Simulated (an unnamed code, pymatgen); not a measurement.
# From a powder pattern to the unit cell

A single-phase powder gives the lines below with Ag Kα (mean) X-rays, λ = 0.560885 Å. Its formula is TiZn6Cd.

Calculated pattern (pymatgen): kinematic powder X-ray diffraction, neutral independent atoms without anomalous dispersion, Lorentz-polarisation factor of an unpolarised beam without monochromator, no thermal factor. Listed are lines of intensity 1 or more between 1° and 25°.

| 2θ (°) | I |
| --- | --- |
| 5.803 | 2.4 |
| 10.044 | 5.5 |
| 12.998 | 2.9 |
| 14.234 | 100.0 |
| 15.383 | 1.1 |
| 16.425 | 16.9 |
| 16.463 | 32.9 |
| 17.469 | 1.4 |
| 21.002 | 1.5 |
| 22.605 | 2.5 |
| 23.336 | 22.4 |
| 23.363 | 10.9 |
| 24.067 | 1.1 |

Q: What are the crystal system, the lattice parameters and the possible space groups?

The lines index on tetragonal axes, where 1/d² = (h² + k²)/a² + l²/c². Least squares over the listed lines gives 1/a² = 0.032579 and 1/c² = 0.064860 Å⁻².

```
2θ (°)  1/d² obs  hkl  1/d² calc
 5.803   0.03258  100    0.03258
10.044   0.09743  101    0.09744
12.998   0.16289  210    0.16289
14.234   0.19518  201    0.19518
15.383   0.22776  211    0.22775
16.425   0.25944  002    0.25944
16.463   0.26064  220    0.26063
17.469   0.29321  300    0.29321
21.002   0.42234  212    0.42233
22.605   0.48840  321    0.48838
23.336   0.52005  222    0.52007
23.363   0.52124  400    0.52126
24.067   0.55266  302    0.55265
```

Cell: a = 5.5403 Å, c = 3.9265 Å; volume 120.5 Å³.

In the true structure no condition holds for general hkl: the lattice is primitive. The space group sets no further condition on zones or rows. Absences alone leave P4, P-4, P4/m, P422, P4mm, P-42m, P-4m2 and P4/mmm; intensities must choose among them. The listed lines don't settle it: they also obey conditions that the true group lacks (for one, hhl: l=2n), since the lines that break them are weak, overlapped or out of range. Groups such as P4_2mc, P-42c, P4_2/mmc, P4_2, P4_2/m and P4_222, each with conditions of its own, can't be excluded from this list.

In the model, 1 formula unit of TiZn6Cd fills the cell, 15.1 Å³ a site, density 7.62 g/cm³.

The structure behind the pattern is TiZn6Cd in P4/mmm (no. 123):

| site | atom | x | y | z |
| --- | --- | --- | --- | --- |
| 1b | Cd | 0 | 0 | 1/2 |
| 4j | Zn | 0.7383 | 0.7383 | 0 |
| 2e | Zn | 0 | 1/2 | 1/2 |
| 1d | Ti | 1/2 | 1/2 | 1/2 |

A made-up structure: cell and coordinates come from a PBEsol relaxation of a made-up starting structure.

What the underlying runs cost (TiZn6Cd), all on 4 threads of Arm Neoverse V1, shared host:

| program | run | level | atoms | k-mesh | cutoff | wall time |
| --- | --- | --- | --- | --- | --- | --- |
| pymatgen | X-ray powder pattern | – | – | – | – | 1.4 s |
| unnamed code | cell relaxation | PBEsol | 8 | 5×5×7 | 420 eV | 27 s |

[Logs are printed without paths, hosts, clocks, repeated set-up lines and the standing remarks that a program may print on its own settings, such as how far it seeks lower states.]

[A formula made up here can match a known compound.]
